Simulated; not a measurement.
# Black phosphorene bilayer (AB) in a perpendicular field

What dipole does a perpendicular field induce in the black phosphorene bilayer (AB)? A positive field points along +c.

Method: plane-wave DFT, PBEsol-D3(BJ), built-in PAW, in the first sound run; inputs show where later runs differ.

**1. Set-up**

The cell holds 8 atoms: 8 P. Cell: a = 4.620 Å, b = 3.300 Å, c = 25.680 Å, α = 90.0°, β = 90.0°, γ = 90.0°. Regions: layer 1: black phosphorene, 4 atoms (4 P); layer 2: black phosphorene, 4 atoms (4 P). Vacuum lies along c.

Structure file:

```cif
data_structure
_symmetry_space_group_name_H-M 'P 1'
_symmetry_Int_Tables_number 1
_cell_length_a 4.6200
_cell_length_b 3.3000
_cell_length_c 25.6800
_cell_angle_alpha 90.000
_cell_angle_beta 90.000
_cell_angle_gamma 90.000
_cell_volume 391.52
loop_
_atom_site_label
_atom_site_type_symbol
_atom_site_fract_x
_atom_site_fract_y
_atom_site_fract_z
_atom_site_occupancy
P1 P 0.09000 0.00000 0.35047 1
P2 P 0.41000 0.50000 0.35436 1
P3 P 0.91000 0.00000 0.43769 1
P4 P 0.59000 0.50000 0.43380 1
P5 P 0.09000 0.50000 0.56231 1
P6 P 0.41000 0.00000 0.56620 1
P7 P 0.91000 0.50000 0.64953 1
P8 P 0.59000 0.00000 0.64564 1
```

**2. Relaxation**

The starting cell is a guess, so the in-plane lattice and the atoms are relaxed first, with the slab cut off from its images along the normal. The program lengthens the vector along the normal by itself, so c and the volume that it reports differ from the typed ones.

input.yaml

```yaml
crystal:
  lattice:
    - [4.62, 0.0, 0.0]
    - [0.0, 3.3, 0.0]
    - [0.0, 0.0, 25.68]
  atoms:
    - { symbol: P, position: [0.09, 0.0, 0.3504672897] }
    - { symbol: P, position: [0.41, 0.5, 0.3543613707] }
    - { symbol: P, position: [0.91, 0.0, 0.437694704] }
    - { symbol: P, position: [0.59, 0.5, 0.4338006231] }
    - { symbol: P, position: [0.09, 0.5, 0.562305296] }
    - { symbol: P, position: [0.41, 0.0, 0.5661993769] }
    - { symbol: P, position: [0.91, 0.5, 0.6495327103] }
    - { symbol: P, position: [0.59, 0.0, 0.6456386293] }
  periodic: [true, true, false]
kpoints:
  mp_grid: { grid: [8, 10, 1] }
hamiltonian:
  xc: pbesol
  dispersion: d3bj
scf:
  occupations: { method: fermi_dirac, width: 0.05 }
  convergence: { dr2_threshold: 1.0e-09 }
relax:
  f_tol: 0.004
  max_steps: 90
  cell: {}
output:
  write_potential: true
  write_density: true
  volumetric_format: npy
```

Started as:

```bash
> dft run input.yaml --threads 2 --pin off --max-ram 3072MiB --backend cpu --events-out ev --progress --plain --runs-dir out
```

Numbers of over 12 decimals in the logs are rounded to 6 here.

The log of the run:

```text
Warning: crystal.periodic: the lattice vector that does not repeat stood 0.000° off the slab's normal, 25.680 Å along it as the deck builds it. The run solves the slab on a vector along the normal, 39.160 Å long, with every atom where it was (on the deck's vector they left 18.00 Å outside them, and the widest stretch free of ions among them is 3.20 Å). A fractional position that the run reports is one of the run's ce [...]
Warning: relax.cell: scf.convergence.dr2_threshold = 1e-9 eV is looser than the 2.55932515685e-10 eV advised for a relaxation that steers and ends on the stress (1e-10 eV for each atom of the cell: 8, times the square of relax.cell.stress_2d_tol = 0.05 N/m over 17.7 Å (the atoms' height at the walk's start and 5 Å past either face), 2.828e-2 GPa, over a crystal's default 0.05). What an SCF threshold leaves in a stress goes as its square root, and in the free energy as the threshold itself, and one threshold admits the most on a small cell: [figures from the program's tests cut] Set scf.convergence.dr2_threshold to 2.55932515685e-10 eV or tighter. [rest of the remark cut]
crystal.periodic: the lattice vector that does not repeat stood 0.000° off the slab's normal, 25.680 Å along it as the deck builds it. The run solves the slab on a vector along the normal, 39.160 Å long, with every atom where it was (on the deck's vector they left 18.00 Å outside them, and the widest stretch free of ions among them is 3.20 Å). A fractional position that the run reports is one of the run's cell, which [...]
Engine: dft, x86_64-unknown-linux-gnu
Pseudopotentials: kind: paw
Pseudopotential: P, paw, valence charge 5, recommended cutoff 420 eV (normal), P.paw
Functional definition: PBEsol
  exchange = pbesol_x
  correlation = pbesol_c
Crystal: 8 atoms, lattice volume = 597.033 Å³
Basis set: ecut = 420 eV, 11791 PW (Γ), exchange–correlation on 64×48×540 points (8 copies of the dense FFT grid, shifted against one another)
Bands: 28, of which v1, the nominal top of the filled ones, is band 20 counted from 1 (19 counted from 0)
Symmetry: 4 space group operations
Space group: P21/m (ITA 11), of the structure as read, at distance tolerance 8.4e-5 Å
k-points: 30 of 80
Non-local potential: P, projectors of the file, l = 0: 2, l = 1: 2, l = 2: 2
PAW form: soft (Blöchl's): semilocal exchange-correlation on the pseudo side does not see the compensation charge
PAW frozen core: P, regenerated for the run's functional, and the local potential with it (the file was generated under x = pbe(κ = 0.804, μ = 0.219515), c = pbe(β = 0.066725))
PAW one-centre angular grid: P, 110 points (default); XC on 64 Gauss nodes
Initial density: superposition of atomic densities (neutral atoms: chi_scale 0, normalization atom), corrected by the library's trained network
Initial wavefunctions: pseudopotential atomic-orbital guess
Functional: x = pbesol(κ = 0.804, μ = 0.123457), c = pbesol(β = 0.046)
SCF iter   1: F=—  HF=-5921.487895 eV  |F-HF|=—  |Δ(HF+E_count)|=         —  Δρ=1.96e-3  dr2=1.12e-1  ethr=1.77e-3  ⟨swp⟩=12.6  Hψ=7018  notcnv=0  defer=2
preconditioner: auto → LDOS  [insulator: Δε(μ)=0.272 eV  Ē_g=8.688 eV  σ=0.050 eV  W_gap=0.88  n_scr=46 (ndim 8)  ℏωp=9.6 eV  f_vac=0.696  D(μ)=0.09/eV (n_scr^D=2)  ε∞_Penn≈2.2  β→1.0]
SCF iter   2: F=—  HF=-5921.592199 eV  |F-HF|=—  |Δ(HF+E_count)|=   1.04e-1  Δρ=3.67e-3  dr2=1.03e0  ethr=2.80e-4  ⟨swp⟩=5.7  Hψ=2671  notcnv=0  defer=43  recentre
preconditioner: auto → Resta (q_TF=auto, 1.739 Å⁻¹)  ε∞=2.2  [insulator: Δε(μ)=0.321 eV  Ē_g=8.704 eV  σ=0.050 eV  W_gap=0.92  n_scr=46 (ndim 8)  ℏωp=9.6 eV  f_vac=0.693  D(μ)=0.06/eV (n_scr^D=0)  ε∞_Penn≈2.2  vacuum switching on, ρ_ref=5.5e-3 e/Å³  β→0.5]
SCF iter   3: F=—  HF=-5921.474485 eV  |F-HF|=—  |Δ(HF+E_count)|=   1.18e-1  Δρ=8.96e-4  dr2=1.22e-2  ethr=2.80e-4  ⟨swp⟩=4.8  Hψ=1963  notcnv=0  defer=43
SCF iter   4: F=—  HF=-5921.472664 eV  |F-HF|=—  |Δ(HF+E_count)|=   1.82e-3  Δρ=1.40e-4  dr2=1.01e-4  ethr=3.04e-5  ⟨swp⟩=3.0  Hψ=1672  notcnv=0  defer=43
SCF iter   5: F=—  HF=-5921.472720 eV  |F-HF|=—  |Δ(HF+E_count)|=   5.66e-5  Δρ=4.94e-5  dr2=1.01e-5  ethr=2.52e-7  ⟨swp⟩=2.9  Hψ=1815  notcnv=0  defer=43
SCF iter   6: F=—  HF=-5921.472714 eV  |F-HF|=—  |Δ(HF+E_count)|=   6.65e-6  Δρ=8.83e-6  dr2=1.02e-6  ethr=2.52e-8  ⟨swp⟩=3.0  Hψ=1766  notcnv=0  defer=43
SCF iter   7: F=—  HF=-5921.472743 eV  |F-HF|=—  |Δ(HF+E_count)|=   2.97e-5  Δρ=3.53e-6  dr2=1.06e-7  ethr=2.55e-9  ⟨swp⟩=3.0  Hψ=1540  notcnv=0  defer=42
SCF iter   8: F=—  HF=-5921.472743 eV  |F-HF|=—  |Δ(HF+E_count)|=   6.03e-8  Δρ=1.15e-6  dr2=9.87e-9  ethr=2.65e-10  ⟨swp⟩=3.3  Hψ=1763  notcnv=0  defer=42
SCF iter   9: F=-5921.472743 eV  HF=-5921.472743 eV  |F-HF|=4.33e-10  |Δ(HF+E_count)|=   1.47e-8  Δρ=1.92e-7  dr2=4.38e-10  ethr=2.50e-12  ⟨swp⟩=11.7  Hψ=6936  notcnv=0
SCF 1 converged in 9 iterations: F = -5921.472743 eV  dr2 = 4.38e-10
  greatest PAW one-centre occupation: 0.812 electrons in one spin orbital (limit 2), on the P atom at site 6 (counted from 0), in its partial waves of l = 0
relax step   1: F+E_penalty+E_count = -5921.47274335 eV  Δ(F+E_penalty+E_count) = +0.000e0 eV  max|allowed force component| = 1.158e0 eV/Å  Δτ_max = 0.0000 Å  P = -4.605 N/m  Ω = 597.033 Å³  fix = [c, alpha, beta]  reactions: c +0.000 N/m; beta +0.000 N/m/rad  (9 SCF iters, accepted)
Crystal: 8 atoms, lattice volume = 570.817 Å³
Basis set: ecut = 420 eV, 11167 PW (Γ), exchange–correlation on 64×48×540 points (8 copies of the dense FFT grid, shifted against one another)
Initial density: handed on by an earlier stage of this run
Initial wavefunctions: those handed on with the density
iter 1 solved again at ethr=5.18e-4 eV; its pass at ethr=3.10e-3 eV (dr2=2.07e-1 eV) is discarded
SCF iter   1: F=—  HF=-5921.851942 eV  |F-HF|=—  |Δ(HF+E_count)|=         —  Δρ=6.63e-3  dr2=2.09e-1  ethr=5.18e-4  ⟨swp⟩=2.4  Hψ=8122  notcnv=0
preconditioner: auto → LDOS  [insulator: Δε(μ)=0.157 eV  Ē_g=8.868 eV  σ=0.050 eV  W_gap=0.66  n_scr=46 (ndim 8)  ℏωp=9.8 eV  f_vac=0.700  D(μ)=0.26/eV (n_scr^D=2)  ε∞_Penn≈2.2  β→1.0]
SCF iter   2: F=—  HF=-5921.830988 eV  |F-HF|=—  |Δ(HF+E_count)|=   2.10e-2  Δρ=2.78e-3  dr2=1.68e-1  ethr=5.18e-4  ⟨swp⟩=4.3  Hψ=2222  notcnv=0
SCF iter   3: F=—  HF=-5921.804137 eV  |F-HF|=—  |Δ(HF+E_count)|=   2.69e-2  Δρ=1.24e-3  dr2=8.46e-2  ethr=4.21e-4  ⟨swp⟩=4.3  Hψ=1985  notcnv=0  defer=26
SCF iter   4: F=—  HF=-5921.794533 eV  |F-HF|=—  |Δ(HF+E_count)|=   9.60e-3  Δρ=4.11e-4  dr2=2.88e-3  ethr=2.12e-4  ⟨swp⟩=3.3  Hψ=1431  notcnv=0  defer=34
[...]
relax step   6: F+E_penalty+E_count = -5921.98060916 eV  Δ(F+E_penalty+E_count) = +6.345e-2 eV  max|allowed force component| = 4.265e-1 eV/Å  Δτ_max = 0.0838 Å  P = -2.053 N/m  Ω = 538.664 Å³  energy of the carried Pulay correction = +3.058e-3 eV  fix = [c, alpha, beta]  (9 SCF iters, rejected (line search))
relax step   7: F+E_penalty+E_count = -5922.06465487 eV  Δ(F+E_penalty+E_count) = -2.059e-2 eV  max|allowed force component| = 6.167e-2 eV/Å  Δτ_max = 0.0310 Å  P = -0.051 N/m  Ω = 530.261 Å³  energy of the carried Pulay correction = +3.524e-3 eV  fix = [c, alpha, beta]  reactions: c -0.000 N/m; beta +0.000 N/m/rad  (9 SCF iters, accepted)
relax step   8: F+E_penalty+E_count = -5922.07225842 eV  Δ(F+E_penalty+E_count) = -7.604e-3 eV  max|allowed force component| = 7.481e-2 eV/Å  Δτ_max = 0.0252 Å  P = +0.058 N/m  Ω = 521.017 Å³  energy of the carried Pulay correction = +4.045e-3 eV  fix = [c, alpha, beta]  reactions: c +0.000 N/m; beta -0.000 N/m/rad  (8 SCF iters, accepted)
relax step   9: F+E_penalty+E_count = -5922.07278635 eV  Δ(F+E_penalty+E_count) = -5.279e-4 eV  max|allowed force component| = 5.428e-2 eV/Å  Δτ_max = 0.0215 Å  P = -0.165 N/m  Ω = 517.681 Å³  energy of the carried Pulay correction = +4.235e-3 eV  fix = [c, alpha, beta]  reactions: c +0.000 N/m; beta +0.000 N/m/rad  (8 SCF iters, accepted)
relax step  10: F+E_penalty+E_count = -5922.07356052 eV  Δ(F+E_penalty+E_count) = -7.742e-4 eV  max|allowed force component| = 3.240e-2 eV/Å  Δτ_max = 0.0144 Å  P = -0.049 N/m  Ω = 519.108 Å³  energy of the carried Pulay correction = +4.154e-3 eV  fix = [c, alpha, beta]  reactions: c -0.000 N/m; beta +0.000 N/m/rad  (8 SCF iters, accepted)
relax step  11: F+E_penalty+E_count = -5922.07371748 eV  Δ(F+E_penalty+E_count) = -1.570e-4 eV  max|allowed force component| = 7.401e-3 eV/Å  Δτ_max = 0.0077 Å  P = -0.024 N/m  Ω = 518.568 Å³  energy of the carried Pulay correction = +4.185e-3 eV  fix = [c, alpha, beta]  reactions: c -0.000 N/m; beta +0.000 N/m/rad  (7 SCF iters, accepted)
relax step  12: F+E_penalty+E_count = -5922.07373582 eV  Δ(F+E_penalty+E_count) = -1.834e-5 eV  max|allowed force component| = 3.145e-3 eV/Å  Δτ_max = 0.0051 Å  P = -0.009 N/m  Ω = 518.484 Å³  energy of the carried Pulay correction = +4.189e-3 eV  fix = [c, alpha, beta]  reactions: c -0.000 N/m; beta +0.000 N/m/rad  (7 SCF iters, accepted)
Basis set: ecut = 420 eV, 10213 PW (Γ), exchange–correlation on 54×48×540 points (8 copies of the dense FFT grid, shifted against one another)
Initial wavefunctions: pseudopotential atomic-orbital guess (no wavefunctions were taken with the density)
iter 1 solved again at ethr=4.92e-7 eV; its pass at ethr=3.10e-3 eV (dr2=1.97e-4 eV) is discarded
SCF iter   1: F=—  HF=-5922.071965 eV  |F-HF|=—  |Δ(HF+E_count)|=         —  Δρ=4.52e-5  dr2=9.14e-7  ethr=4.92e-7  ⟨swp⟩=5.5  Hψ=11494  notcnv=0
preconditioner: auto → LDOS  [insulator: Δε(μ)=0.131 eV  Ē_g=9.075 eV  σ=0.050 eV  W_gap=0.57  n_scr=44 (ndim 8)  ℏωp=10.3 eV  f_vac=0.705  D(μ)=0.61/eV (n_scr^D=4)  ε∞_Penn≈2.3  β→1.0]
SCF iter   2: F=—  HF=-5922.072023 eV  |F-HF|=—  |Δ(HF+E_count)|=   5.74e-5  Δρ=1.79e-6  dr2=4.42e-8  ethr=2.29e-9  ⟨swp⟩=3.6  Hψ=2213  notcnv=0
SCF iter   3: F=—  HF=-5922.072023 eV  |F-HF|=—  |Δ(HF+E_count)|=   2.18e-8  Δρ=2.40e-6  dr2=1.25e-7  ethr=1.11e-10  ⟨swp⟩=3.8  Hψ=2259  notcnv=0
SCF iter   4: F=-5922.072023 eV  HF=-5922.072023 eV  |F-HF|=7.77e-10  |Δ(HF+E_count)|=   2.63e-8  Δρ=2.07e-7  dr2=9.56e-10  ethr=2.50e-12  ⟨swp⟩=16.4  Hψ=9524  notcnv=0
SCF 13 converged in 4 iterations: F = -5922.072023 eV  dr2 = 9.56e-10
relax step  13: F+E_penalty+E_count = -5922.07202280 eV  Δ(F+E_penalty+E_count) = +1.713e-3 eV  max|allowed force component| = 2.850e-3 eV/Å  Δτ_max = 0.0000 Å  P = -0.025 N/m  Ω = 518.484 Å³  fix = [c, alpha, beta]  reactions: c +0.000 N/m; beta +0.000 N/m/rad  stress off target by 3.25e-2 N/m on what of the cell is left free  SCF on the basis re-selected at this cell (its energy is not comparable with the rows above)  (4 SCF iters)
basis re-selected at this cell: Δ(F+E_penalty+E_count) = +1.713e-3 eV, ΔP = -0.016 N/m vs the last step (what re-selecting the basis moved, of the pressure what is left beyond the Pulay correction that the steps carried, after the strain that the cell walked since its last selection, with what the two solves' SCF thresholds leave and, on support functions, any second-order correction that the steps lacked; it is no measure of the basis error at this ecutwfc). The dense FFT grid was sized anew with the basis: this SCF ran on 27×24×270 points, the steps before it on 32×24×270, so part of this shift can come from that change (see relax.cell in the input reference). [rest of the remark cut]
SCF converged after 4 iterations
Free energy (F): -5922.072023 eV
Harris-Foulkes:  -5922.072023 eV  (|F-HF|=7.77e-10)
Internal energy: -5922.066703 eV  (E = F + TS)
E sigma→0 (E₀):  -5922.069363 eV
Entropy (-TS):   -0.005319 eV (-0.665 meV/atom)
Fermi energy:    -4.372344 eV
--- Per-component energies (eV) ---
  E_band       = -448.732875
  E_kinetic    = 565.786386
  E_local      = -72745.065992  (includes V_loc(G=0)·N_el)
  E_nonlocal   = 272.836923
  E_hartree    = 36003.164005
  E_xc         = -489.436818
  E_vxc        = -487.426739  (∫ρ·V_xc dr)
  E_paw        = -4432.961953  (= ΣΔE_a)
  E_vpaw       = -61.186849  (= ΣTr[D̂ρ^β])
  E_aug_tail   = 0.000025  (compensation charges beyond the density's cutoff)
  E_ewald      = 34905.348553
  E_disp       = -2.106602  (pairwise vdW)
  E_core_change = 0.368769  (= ΣΔE_core)
  E_smearing   = -0.005319  (= −TS)
  E_closure    = 0.000000  (closes the sum)
  Σ components = -5922.072023   (vs F -5922.072023, Δ=0.00e0)
--- Forces (eV/Å), atoms counted from 1 ---
  atom   1  P     -0.00034411    -0.00000000    -0.00127144
  atom   2  P      0.00122703     0.00000000     0.00021752
  atom   3  P     -0.00284951     0.00000000     0.00152618
  atom   4  P      0.00019920    -0.00000000     0.00049862
  atom   5  P      0.00284951    -0.00000000    -0.00152618
  atom   6  P     -0.00019920     0.00000000    -0.00049862
  atom   7  P      0.00034411     0.00000000     0.00127144
  atom   8  P     -0.00122703    -0.00000000    -0.00021752
  max |Σ_I F_I| component: 5.42e-20 eV/Å
--- 2D stress c σ (N/m, compression-positive) ---
       -0.032476      -0.000000      -0.000000
       -0.000000      -0.016770      -0.000000
       -0.000000      -0.000000      -0.000000
  P = ½ c Tr σ = -0.0246 N/m
--- Band table (eV; the first three rows and the last of 30) ---
  k-point 0: bands = [... 16 lower, -7.0459, -6.6589, -5.2054, -4.7526, -4.0890, -3.9152, -3.3794, -3.3586, ... 4 higher]
  k-point 1: bands = [... 16 lower, -7.1266, -7.1057, -5.0924, -4.6391, -4.2618, -3.2593, -2.9911, -2.5493, ... 4 higher]
  k-point 2: bands = [... 16 lower, -6.9757, -6.8598, -5.1982, -4.9436, -4.3067, -3.1390, -2.7769, -2.5309, ... 4 higher]
  k-point 29: bands = [... 16 lower, -6.8193, -6.8193, -6.8134, -6.8134, -2.5045, -2.5045, -2.4993, -2.4993, ... 4 higher]
  the weakly bound empty levels are not read free of the cell's end (no_gap_told)
--- Relaxed structure (12 steps of the walk, 11 accepted, 1 SCFs on fresh bases) ---
  F+E_penalty+E_count = -5922.07202280 eV   max|allowed force component| = 2.850e-3 eV/Å   (the final SCF, on the basis selected at the relaxed cell)
  cell:  # Å, volume = 518.4844 Å³
    - [3.994888, 0.0, 0]
    - [0.0, 3.314274, 0.0]
    - [0, 0.0, 39.160000]
  atoms:
    - { symbol: P, position: [0.066177, 0.0, 0.237008] }
    - { symbol: P, position: [0.434727, 0.500000, 0.237019] }
    - { symbol: P, position: [0.936558, 0.0, 0.292795] }
    - { symbol: P, position: [0.564471, 0.500000, 0.292809] }
    - { symbol: P, position: [0.063442, 0.500000, 0.362976] }
    - { symbol: P, position: [0.435529, 0.0, 0.362962] }
    - { symbol: P, position: [0.933823, 0.500000, 0.418764] }
    - { symbol: P, position: [0.565273, 0.0, 0.418752] }
```

Wall time 5.8 min (2 threads of Intel Xeon Platinum 8375C at 2.90GHz (Ice Lake), shared host); peak memory 0.97 GiB.

The steps of the relaxation:

```csv
step,energy less that of the first step (eV),largest force component (eV/Å),volume (Å³)
1,0.0000,1.1583,597.03
2,-0.3211,0.3984,570.82
3,-0.5028,0.2158,557.12
4,-0.5409,0.2155,545.34
5,-0.5713,0.1352,534.32
6,-0.5079,0.4265,538.66
7,-0.5919,0.0617,530.26
8,-0.5995,0.0748,521.02
9,-0.6000,0.0543,517.68
10,-0.6008,0.0324,519.11
11,-0.6010,0.0074,518.57
12,-0.6010,0.0031,518.48
13*,-0.5993,0.0029,518.48
```

Relaxation steps marked * repeat the geometry before them on a plane-wave basis chosen anew for their cell, so energy and pressure can jump there. Relaxation step 6 was tried and not accepted.

Forces are held to the 4 operations that the run works with; a distortion that breaks them can't arise in this run.

```csv
cell as run,before,after,change
a (Å),4.620,3.995,-13.5 %
b (Å),3.300,3.314,+0.4 %
```

The atoms that moved most (Å, along periodic axes as changes of fractional coordinates times the final cell, across vacuum about the mean position):

```csv
atom,dx,dy,dz,length
P6,0.102,0.000,-0.326,0.342
P4,-0.102,0.000,0.326,0.342
P7,0.095,0.000,-0.281,0.297
P1,-0.095,0.000,0.281,0.297
P3,0.106,0.000,0.226,0.250
P5,-0.106,0.000,-0.226,0.250
P2,0.099,0.000,0.182,0.207
P8,-0.099,0.000,-0.182,0.207
```

The relaxed structure:

```cif
data_structure
_symmetry_space_group_name_H-M 'P 1'
_symmetry_Int_Tables_number 1
_cell_length_a 3.9949
_cell_length_b 3.3143
_cell_length_c 39.1600
_cell_angle_alpha 90.000
_cell_angle_beta 90.000
_cell_angle_gamma 90.000
_cell_volume 518.48
loop_
_atom_site_label
_atom_site_type_symbol
_atom_site_fract_x
_atom_site_fract_y
_atom_site_fract_z
_atom_site_occupancy
P1 P 0.06618 0.00000 0.23701 1
P2 P 0.43473 0.50000 0.23702 1
P3 P 0.93656 0.00000 0.29280 1
P4 P 0.56447 0.50000 0.29281 1
P5 P 0.06344 0.50000 0.36298 1
P6 P 0.43553 0.00000 0.36296 1
P7 P 0.93382 0.50000 0.41876 1
P8 P 0.56527 0.00000 0.41875 1
```

This step gave:

- energy at zero smearing: -5922.0694 eV

The lattice constant a goes from 4.620 to 3.995 Å.

(Part 1 of 3 ends here.)

[Logs are printed without paths, hosts, clocks, repeated set-up lines and the standing remarks that a program may print on its own settings, such as how far it seeks lower states.]

[Hosts, paths, dates, database ids (printed as entryN), source tags and the programs' standing remarks are cut or masked in the printed files.]

[Maps of the electrostatic potential energy from the program leave out the sawtooth potential of an applied field or a dipole correction, so their vacuum need not be flat; planar profiles and work functions include it.]
